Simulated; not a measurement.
### AlAg2B (built on the sites of a database entry of AlAg): relaxing the cell for a phonon run

The structure is trigonal, space group R3m (No. 160). Conventional cell: a = 3.005 Å, b = 3.005 Å, c = 23.387 Å, α = 90.00°, β = 90.00°, γ = 120.00°. Nearest to B lie 3 Al at 2.27 Å and 3 Ag at 2.36 Å. Nearest to Al lie 3 B at 2.27 Å and 3 Ag at 2.82 Å. Ag has 3 Al at 2.82 Å and 9 Ag at 3.00 to 3.04 Å nearest. Nearest to Ag lie 3 B at 2.36 Å and 9 Ag at 3.00 to 3.04 Å. Farther neighbours are not listed.

```xyz
4
Lattice="1.5023 0.8673 7.7957 -1.5023 0.8673 7.7957 0.0000 -1.7347 7.7957" Properties=species:S:1:pos:R:3 pbc="T T T"
B     0.0000    0.0000    8.6852
Al    0.0000    0.0000   15.0165
Ag    0.0000    0.0000   20.5832
Ag    0.0000    0.0000    2.4895
```

| Property | Result |
| --- | --- |
| method | DFT RPBE, scalar-relativistic, plane waves, PAW |
| program | unnamed code |
| settings of one run | cutoff 420 eV, 18×18×18 k-mesh, Methfessel-Paxton occupations, smearing width 0.2 eV |
| cost | 4 runs, 1.9 min in all on 8 threads of Arm Neoverse V2, shared host (the runs of this entry) |
| notes | The structure was built from a prototype and need not be the compound’s stable phase. The starting cell was built on a prototype and not taken from a measurement, so the phase need not exist. |
| space group after relaxation (within 0.01 Å) | R3m |
| lattice constant a | 3.005 Å |
| lattice constant b | 3.005 Å |
| lattice constant c | 23.387 Å |
| volume per atom | 15.2 Å³ |

The largest force component left is 0.27 meV/Å and the pressure is 0.000 GPa, within the tolerances set. The cell now holds 15.24 Å³/atom. The relaxation keeps the symmetry of its start, so it says nothing on stability against lower symmetry.

[Logs are printed without paths, hosts, clocks, repeated set-up lines and the standing remarks that a program may print on its own settings, such as how far it seeks lower states.]

[Hosts, paths, dates, database ids (printed as entryN), source tags and the programs' standing remarks are cut or masked in the printed files.]
